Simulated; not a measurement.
# W(100) / 2 layers MgO / W(100): current against voltage

How much leaks through the barrier in W(100) / 2 layers MgO / W(100)?

Main program and level: unnamed code; plane-wave DFT, PBE+D3(BJ), PAW files; relaxation of a short slab with its lowest layers held; PAW set soft_1, in the first sound run; inputs show where later runs differ.

### Step 1. The structure

The cell holds 12 atoms: 8 W, 2 O and 2 Mg. Its edges and angles: a = 3.165 Å, b = 3.165 Å, c = 30.977 Å, α = 90.0°, β = 90.0°, γ = 90.0°. It derives from MgO and W. Vacuum lies along c.

### Step 2. Relaxation of a short slab

The distances at the junction aren't known in advance. A short slab of four layers a side finds them cheaply; its lowest layers are held. D3(BJ) dispersion is added in case the barrier binds weakly; it also acts between the metal's atoms, where it tends to overbind.

The input, input.yaml:

```yaml
crystal:
  lattice:
    - [3.1648, 0.0, 0.0]
    - [0.0, 3.1648, 0.0]
    - [0.0, 0.0, 30.9771141922]
  atoms:
    - { symbol: W, position: [0.5, 0.5, 0.1936913801] }
    - { symbol: W, position: [0.0, 0.0, 0.2447742534] }
    - { symbol: W, position: [0.5, 0.5, 0.2958571268] }
    - { symbol: W, position: [0.0, 0.0, 0.3469400001] }
    - { symbol: O, position: [0.0, 0.0, 0.4195871351] }
    - { symbol: Mg, position: [0.5, 0.5, 0.4195871351] }
    - { symbol: O, position: [0.5, 0.5, 0.4835671748] }
    - { symbol: Mg, position: [0.0, 0.0, 0.4835671748] }
    - { symbol: W, position: [0.5, 0.5, 0.5562143099] }
    - { symbol: W, position: [0.0, 0.0, 0.6072971832] }
    - { symbol: W, position: [0.5, 0.5, 0.6583800565] }
    - { symbol: W, position: [0.0, 0.0, 0.7094629298] }
kpoints:
  mp_grid: { grid: [8, 8, 1] }
hamiltonian:
  xc: pbe
  dispersion: d3bj
  pseudopotentials: { kind: paw, paw: { folder: soft_1 } }
scf:
  occupations: { method: fermi_dirac, width: 0.1 }
relax:
  f_tol: 0.03
  max_steps: 80
  constraints: [{ sites: [0, 1] }]
output:
  write_potential: true
  write_density: true
  volumetric_format: npy
```

Run with:

```bash
> dft run input.yaml --threads 4 --pin off --max-ram 15360MiB --backend cpu --events-out ev --progress --plain --runs-dir out
```

Numbers of over 12 decimals in the logs are rounded to 6 here.

Log:

```text
Warning: crystal.symmetry: narrowed to the stabiliser of the relax constraints — unitary ops 16 → 8; lowered at sites 0, 1, 10, 11 (the operations that carried what is held of a site onto what its image site leaves free; the constrained walk keeps no symmetry that its constraints do not admit)
Engine: dft, aarch64-unknown-linux-gnu
Pseudopotentials: kind: paw
Pseudopotential: W, paw, valence charge 14, recommended cutoff 420 eV (normal), soft_1/W.paw
Pseudopotential: O, paw, valence charge 6, recommended cutoff 420 eV (normal), soft_1/O.paw
Pseudopotential: Mg, paw, valence charge 10, recommended cutoff 420 eV (normal), soft_1/Mg.paw
Functional definition: PBE
  parameter kappa = 0.804
  parameter beta = 0.066725
  exchange = pbe_x(kappa = kappa, mu = beta*pi^2/3)
  correlation = pbe_c(beta = beta)
Crystal: 12 atoms, lattice volume = 310.266 Å³
Basis set: ecut = 420 eV, 6063 PW (Γ), exchange–correlation on 48×48×432 points (8 copies of the dense FFT grid, shifted against one another)
Bands: 87, of which v1, the nominal top of the filled ones, is band 72 counted from 1 (71 counted from 0)
Symmetry: 8 space group operations
k-points: 15 of 64
Non-local potential: W, projectors of the file, l = 0: 3, l = 1: 2, l = 2: 2, l = 3: 1
Non-local potential: O, projectors of the file, l = 0: 2, l = 1: 2, l = 2: 1
Non-local potential: Mg, projectors of the file, l = 0: 3, l = 1: 2, l = 2: 1
PAW form: soft (Blöchl's): semilocal exchange-correlation on the pseudo side does not see the compensation charge
PAW one-centre angular grid: W, 590 points (default); XC on 64 Gauss nodes
PAW one-centre angular grid: O, 110 points (default); XC on 64 Gauss nodes
PAW one-centre angular grid: Mg, 110 points (default); XC on 64 Gauss nodes
Initial density: superposition of atomic densities (neutral atoms: chi_scale 0, normalization atom)
Initial wavefunctions: pseudopotential atomic-orbital guess
Functional: x = pbe(κ = 0.804, μ = 0.219515), c = pbe(β = 0.066725)
SCF iter   1: F=—  HF=-88079.457843 eV  |F-HF|=—  |Δ(HF+E_count)|=         —  Δρ=7.50e-2  dr2=7.24e1  ethr=3.10e-3  ⟨swp⟩=7.7  Hψ=5410  notcnv=0
preconditioner: auto → LDOS  [metal: Δε(μ)=0.065 eV  Ē_g=5.772 eV  σ=0.100 eV  W_gap=0.16  n_scr=74 (ndim 8)  ℏωp=16.3 eV  f_vac=0.369  D(μ)=7.55/eV (n_scr^D=48)  β→1.0]
SCF iter   2: F=—  HF=-88077.621377 eV  |F-HF|=—  |Δ(HF+E_count)|=    1.84e0  Δρ=8.00e-2  dr2=1.04e2  ethr=3.10e-3  ⟨swp⟩=5.1  Hψ=3796  notcnv=0  defer=6
SCF iter   3: F=—  HF=-88071.524323 eV  |F-HF|=—  |Δ(HF+E_count)|=    6.10e0  Δρ=9.98e-3  dr2=1.83e0  ethr=3.10e-3  ⟨swp⟩=4.4  Hψ=3429  notcnv=0  defer=16
SCF iter   4: F=—  HF=-88071.425009 eV  |F-HF|=—  |Δ(HF+E_count)|=   9.93e-2  Δρ=4.26e-3  dr2=1.36e-1  ethr=1.27e-3  ⟨swp⟩=3.1  Hψ=1766  notcnv=0  defer=10
SCF iter   5: F=—  HF=-88071.421206 eV  |F-HF|=—  |Δ(HF+E_count)|=   3.80e-3  Δρ=1.52e-3  dr2=6.01e-2  ethr=9.42e-5  ⟨swp⟩=2.3  Hψ=1863  notcnv=0  defer=9
SCF iter   6: F=—  HF=-88071.421422 eV  |F-HF|=—  |Δ(HF+E_count)|=   2.16e-4  Δρ=3.89e-4  dr2=5.93e-3  ethr=4.18e-5  ⟨swp⟩=1.9  Hψ=1357  notcnv=0  defer=9
SCF iter   7: F=—  HF=-88071.421909 eV  |F-HF|=—  |Δ(HF+E_count)|=   4.88e-4  Δρ=1.47e-4  dr2=1.30e-4  ethr=4.12e-6  ⟨swp⟩=1.9  Hψ=1601  notcnv=0  defer=9
SCF iter   8: F=-88071.421918 eV  HF=-88071.421930 eV  |F-HF|=1.17e-5  |Δ(HF+E_count)|=   2.03e-5  Δρ=3.13e-5  dr2=1.56e-5  ethr=1.56e-8  ⟨swp⟩=12.1  Hψ=12928  notcnv=0
SCF 1 converged in 8 iterations: F = -88071.421918 eV  dr2 = 1.56e-5
  greatest PAW one-centre occupation: 1.000 electrons in one spin orbital (limit 2), on the Mg atom at site 7 (counted from 0), in its partial waves of l = 0
relax step   1: F+E_penalty+E_count = -88071.42191793 eV  Δ(F+E_penalty+E_count) = +0.000e0 eV  max|allowed force component| = 1.715e0 eV/Å  Δτ_max = 0.0000 Å  (8 SCF iters, dr2 threshold 2.25e-5 eV, accepted)
Initial density: handed on by an earlier stage of this run
Initial wavefunctions: those handed on with the density
SCF iter   1: F=—  HF=-88072.151407 eV  |F-HF|=—  |Δ(HF+E_count)|=         —  Δρ=1.76e-2  dr2=1.03e1  ethr=3.10e-3  ⟨swp⟩=5.8  Hψ=3361  notcnv=0
preconditioner: auto → LDOS  [metal: Δε(μ)=0.021 eV  Ē_g=6.276 eV  σ=0.100 eV  W_gap=0.05  n_scr=74 (ndim 8)  ℏωp=16.9 eV  f_vac=0.380  D(μ)=9.72/eV (n_scr^D=74)  β→1.0]
SCF iter   2: F=—  HF=-88072.018839 eV  |F-HF|=—  |Δ(HF+E_count)|=   1.33e-1  Δρ=8.16e-3  dr2=1.02e0  ethr=3.10e-3  ⟨swp⟩=2.0  Hψ=1964  notcnv=0  defer=9
SCF iter   3: F=—  HF=-88071.936888 eV  |F-HF|=—  |Δ(HF+E_count)|=   8.20e-2  Δρ=2.88e-3  dr2=1.09e-1  ethr=7.05e-4  ⟨swp⟩=2.9  Hψ=2055  notcnv=0  defer=8
SCF iter   4: F=—  HF=-88071.924014 eV  |F-HF|=—  |Δ(HF+E_count)|=   1.29e-2  Δρ=5.11e-4  dr2=1.84e-3  ethr=7.54e-5  ⟨swp⟩=2.0  Hψ=1913  notcnv=0  defer=6
SCF iter   5: F=—  HF=-88071.923970 eV  |F-HF|=—  |Δ(HF+E_count)|=   4.36e-5  Δρ=2.18e-4  dr2=3.88e-4  ethr=1.28e-6  ⟨swp⟩=2.7  Hψ=2150  notcnv=0  defer=6
SCF iter   6: F=-88071.923950 eV  HF=-88071.923998 eV  |F-HF|=4.80e-5  |Δ(HF+E_count)|=   2.80e-5  Δρ=7.32e-5  dr2=6.52e-5  ethr=6.94e-8  ⟨swp⟩=12.3  Hψ=13126  notcnv=0
SCF 2 converged in 6 iterations: F = -88071.923950 eV  dr2 = 6.52e-5
  Residual-converged pass: ⟨swp⟩=1.0  Hψ=1365  notcnv=0  max |occ|·‖R‖ = 7.1e-9 eV (tolerance 1.0e-8 eV)  dr2=6.52e-5  dr2_onsite=3.09e-7  max |Δocc| = 5.9e-11
relax step   2: F+E_penalty+E_count = -88071.92394995 eV  Δ(F+E_penalty+E_count) = -5.020e-1 eV  max|allowed force component| = 1.420e0 eV/Å  Δτ_max = 0.1947 Å  (6 SCF iters, dr2 threshold 1.00e-4 eV, accepted)
SCF iter   1: F=—  HF=-88072.313297 eV  |F-HF|=—  |Δ(HF+E_count)|=         —  Δρ=1.64e-2  dr2=1.07e1  ethr=3.10e-3  ⟨swp⟩=5.3  Hψ=3153  notcnv=0  defer=3
preconditioner: auto → LDOS  [metal: Δε(μ)=0.047 eV  Ē_g=6.267 eV  σ=0.100 eV  W_gap=0.12  n_scr=74 (ndim 8)  ℏωp=16.9 eV  f_vac=0.384  D(μ)=9.26/eV (n_scr^D=66)  β→1.0]
SCF iter   2: F=—  HF=-88072.109122 eV  |F-HF|=—  |Δ(HF+E_count)|=   2.04e-1  Δρ=4.09e-3  dr2=3.50e-1  ethr=3.10e-3  ⟨swp⟩=2.0  Hψ=1626  notcnv=0  defer=2
SCF iter   3: F=—  HF=-88072.103163 eV  |F-HF|=—  |Δ(HF+E_count)|=   5.96e-3  Δρ=2.01e-3  dr2=6.36e-2  ethr=2.43e-4  ⟨swp⟩=2.0  Hψ=1916  notcnv=0  defer=4
SCF iter   4: F=—  HF=-88072.097223 eV  |F-HF|=—  |Δ(HF+E_count)|=   5.94e-3  Δρ=3.24e-4  dr2=1.15e-3  ethr=4.41e-5  ⟨swp⟩=2.3  Hψ=1733  notcnv=0  defer=4
SCF iter   5: F=—  HF=-88072.097035 eV  |F-HF|=—  |Δ(HF+E_count)|=   1.89e-4  Δρ=1.42e-4  dr2=2.55e-4  ethr=7.98e-7  ⟨swp⟩=3.0  Hψ=2493  notcnv=0  defer=4
SCF iter   6: F=-88072.097020 eV  HF=-88072.097035 eV  |F-HF|=1.56e-5  |Δ(HF+E_count)|=   8.89e-7  Δρ=4.52e-5  dr2=2.29e-5  ethr=6.94e-8  ⟨swp⟩=12.0  Hψ=12609  notcnv=0
SCF 3 converged in 6 iterations: F = -88072.097020 eV  dr2 = 2.29e-5
relax step   3: F+E_penalty+E_count = -88072.09701992 eV  Δ(F+E_penalty+E_count) = -1.731e-1 eV  max|allowed force component| = 6.971e-1 eV/Å  Δτ_max = 0.1943 Å  (6 SCF iters, dr2 threshold 1.00e-4 eV, accepted)
[...]
relax step   4: F+E_penalty+E_count = -88072.21888069 eV  Δ(F+E_penalty+E_count) = -1.219e-1 eV  max|allowed force component| = 3.021e-1 eV/Å  Δτ_max = 0.2000 Å  (6 SCF iters, dr2 threshold 1.00e-4 eV, accepted)
[...]
relax step   5: F+E_penalty+E_count = -88072.25504224 eV  Δ(F+E_penalty+E_count) = -3.616e-2 eV  max|allowed force component| = 7.865e-2 eV/Å  Δτ_max = 0.1940 Å  (7 SCF iters, dr2 threshold 1.71e-5 eV, accepted)
[...]
relax step   6: F+E_penalty+E_count = -88072.25551522 eV  Δ(F+E_penalty+E_count) = -4.730e-4 eV  max|allowed force component| = 3.359e-2 eV/Å  Δτ_max = 0.0153 Å  (7 SCF iters, accepted)
SCF iter   1: F=—  HF=-88072.255432 eV  |F-HF|=—  |Δ(HF+E_count)|=         —  Δρ=3.94e-4  dr2=5.33e-3  ethr=3.30e-5  ⟨swp⟩=1.9  Hψ=1835  notcnv=0  defer=7
preconditioner: auto → LDOS  [metal: Δε(μ)=0.014 eV  Ē_g=6.389 eV  σ=0.100 eV  W_gap=0.03  n_scr=74 (ndim 8)  ℏωp=16.9 eV  f_vac=0.394  D(μ)=10.29/eV (n_scr^D=84)  β→1.0]
SCF iter   2: F=—  HF=-88072.255352 eV  |F-HF|=—  |Δ(HF+E_count)|=   8.02e-5  Δρ=1.46e-4  dr2=2.90e-4  ethr=3.70e-6  ⟨swp⟩=1.1  Hψ=1516  notcnv=0  defer=7
SCF iter   3: F=—  HF=-88072.255342 eV  |F-HF|=—  |Δ(HF+E_count)|=   9.40e-6  Δρ=5.69e-5  dr2=5.81e-5  ethr=2.02e-7  ⟨swp⟩=2.4  Hψ=1786  notcnv=0  defer=7
SCF iter   4: F=—  HF=-88072.255673 eV  |F-HF|=—  |Δ(HF+E_count)|=   3.30e-4  Δρ=1.17e-5  dr2=1.19e-6  ethr=4.03e-8  ⟨swp⟩=2.2  Hψ=2215  notcnv=0  defer=7
SCF iter   5: F=—  HF=-88072.255673 eV  |F-HF|=—  |Δ(HF+E_count)|=   1.05e-8  Δρ=4.30e-6  dr2=1.72e-7  ethr=6.94e-11  ⟨swp⟩=11.9  Hψ=10524  notcnv=0
SCF iter   6: F=-88072.255673 eV  HF=-88072.255673 eV  |F-HF|=4.39e-9  |Δ(HF+E_count)|=   5.35e-8  Δρ=1.38e-6  dr2=1.46e-8  ethr=6.94e-11  ⟨swp⟩=10.4  Hψ=9259  notcnv=0
SCF 7 converged in 6 iterations: F = -88072.255673 eV  dr2 = 1.46e-8
relax step   7: F+E_penalty+E_count = -88072.25567257 eV  Δ(F+E_penalty+E_count) = -1.574e-4 eV  max|allowed force component| = 2.139e-3 eV/Å  Δτ_max = 0.0043 Å  (6 SCF iters, accepted)
NSCF: frozen V_eff on 15 k-points
the band table was solved once a step of the walk had ended and its energy, with any forces and stress, was formed, with the checks that follow a solve (5986 applications of the Hamiltonian). They found nothing against the state; the energy, forces and stress were not computed again (output.eigenvalues in the input reference)
WARN: The output density's exchange-correlation potential varies sharply where the density is thin. Do not read a vacuum level from v_tot or v_xc, or from such a field of the output density. On a cell that repeats whose density bears no net charge and no dipole along the vacuum's axis use v_es (v_loc + v_h of the components); under efield.dipole_correction with no amplitude use v_es + v_field, which holds any externa [...]
SCF converged after 6 iterations
Free energy (F): -88072.255673 eV
Harris-Foulkes:  -88072.255673 eV  (|F-HF|=4.39e-9)
Internal energy: -88071.917661 eV  (E = F + TS)
E sigma→0 (E₀):  -88072.086667 eV
Entropy (-TS):   -0.338012 eV (-28.168 meV/atom)
Fermi energy:    8.647618 eV
--- Per-component energies (eV) ---
  E_band       = -2851.803436
  E_kinetic    = 3854.957736
  E_local      = -197821.826845  (includes V_loc(G=0)·N_el)
  E_nonlocal   = 294.892801
  E_hartree    = 97195.797623
  E_xc         = -2334.590036
  E_vxc        = -2097.530096  (∫ρ·V_xc dr)
  E_paw        = -69550.643832  (= ΣΔE_a)
  E_vpaw       = -1473.871513  (= ΣTr[D̂ρ^β])
  E_aug_tail   = 0.002371  (compensation charges beyond the density's cutoff)
  E_ewald      = 80294.843719
  E_disp       = -5.351196  (pairwise vdW)
  E_smearing   = -0.338012  (= −TS)
  E_closure    = -0.000000  (closes the sum)
  Σ components = -88072.255673   (vs F -88072.255673, Δ=0.00e0)
--- Forces (eV/Å), atoms counted from 1 ---
  atom   1  W     -0.00000000     0.00000000     1.87217568
  atom   2  W      0.00000000     0.00000000    -1.86985385
  atom   3  W      0.00000000     0.00000000    -0.00153492
  atom   4  W      0.00000000     0.00000000     0.00171524
  atom   5  O     -0.00000000     0.00000000    -0.00106842
  atom   6  Mg    -0.00000000     0.00000000    -0.00035731
  atom   7  O     -0.00000000     0.00000000     0.00213891
  atom   8  Mg     0.00000000     0.00000000    -0.00161185
  atom   9  W      0.00000000     0.00000000    -0.00116938
  atom  10  W      0.00000000     0.00000000     0.00099928
  atom  11  W      0.00000000     0.00000000    -0.00075637
  atom  12  W      0.00000000     0.00000000    -0.00077958
  max |Σ_I F_I| component: 1.03e-4 eV/Å
--- Band table (eV; the first three rows and the last of 15) ---
  k-point 0: bands = [... 68 lower, 8.3845, 8.4166, 8.5113, 8.5113, 8.5511, 8.5511, 8.8510, 9.4381, ... 11 higher]
  k-point 1: bands = [... 68 lower, 8.4955, 8.5158, 8.6170, 8.6783, 8.7289, 8.7845, 9.0032, 9.0184, ... 11 higher]
  k-point 2: bands = [... 68 lower, 7.9840, 8.3306, 8.4219, 8.4781, 8.4872, 8.6502, 9.4173, 9.5155, ... 11 higher]
  k-point 14: bands = [... 68 lower, 9.7608, 9.7608, 10.0550, 10.0550, 10.6269, 10.6705, 11.0123, 11.0123, ... 11 higher]
--- Relaxed structure (7 steps of the walk, 7 accepted, 0 SCFs on fresh bases) ---
  F+E_penalty+E_count = -88072.25567257 eV   max|allowed force component| = 2.139e-3 eV/Å
  atoms:
    - { symbol: W, position: [0.5, 0.5, 0.193691] }
    - { symbol: W, position: [0.0, 0.0, 0.244774] }
    - { symbol: W, position: [0.5, 0.5, 0.298017] }
    - { symbol: W, position: [0, 0.0, 0.343896] }
    - { symbol: O, position: [0, 0.0, 0.412896] }
    - { symbol: Mg, position: [0.5, 0.5, 0.407821] }
    - { symbol: O, position: [0.5, 0.5, 0.473597] }
    - { symbol: Mg, position: [0, 0.0, 0.478570] }
    - { symbol: W, position: [0.5, 0.5, 0.542603] }
    - { symbol: W, position: [0, 0.0, 0.587116] }
    - { symbol: W, position: [0.5, 0.5, 0.642870] }
    - { symbol: W, position: [0, 0.0, 0.686867] }
```

Wall time 76 s (4 threads of Arm Neoverse V1, shared host); peak memory 0.99 GiB.

Relaxation path:

| step | energy less that of the first step (eV) | largest force component (eV/Å) |
| --- | --- | --- |
| 1 | 0.0000 | 1.7147 |
| 2 | -0.5020 | 1.4200 |
| 3 | -0.6751 | 0.6971 |
| 4 | -0.7970 | 0.3021 |
| 5 | -0.8331 | 0.0787 |
| 6 | -0.8336 | 0.0336 |
| 7 | -0.8338 | 0.0021 |

The atoms that moved most (Å):

| atom | dx | dy | dz | length |
| --- | --- | --- | --- | --- |
| W12 | 0.000 | 0.000 | -0.700 | 0.700 |
| W10 | 0.000 | 0.000 | -0.625 | 0.625 |
| W11 | 0.000 | 0.000 | -0.480 | 0.480 |
| W9 | 0.000 | 0.000 | -0.422 | 0.422 |
| Mg6 | 0.000 | 0.000 | -0.364 | 0.364 |
| O7 | 0.000 | 0.000 | -0.309 | 0.309 |
| O5 | 0.000 | 0.000 | -0.207 | 0.207 |
| Mg8 | 0.000 | 0.000 | -0.155 | 0.155 |

Numbers from this step:

```yaml
free_energy: -88072.2557 eV
energy_at_zero_smearing: -88072.0867 eV
fermi_energy: 8.648 eV
```

The largest force component on a free atom ends at 0.0021 eV/Å, under the tolerance of 0.03, after 7 steps.

(Continued in part 2 of 2.)

[Logs are printed without paths, hosts, clocks, repeated set-up lines and the standing remarks that a program may print on its own settings, such as how far it seeks lower states.]

[Hosts, paths, dates, database ids (printed as entryN), source tags and the programs' standing remarks are cut or masked in the printed files.]
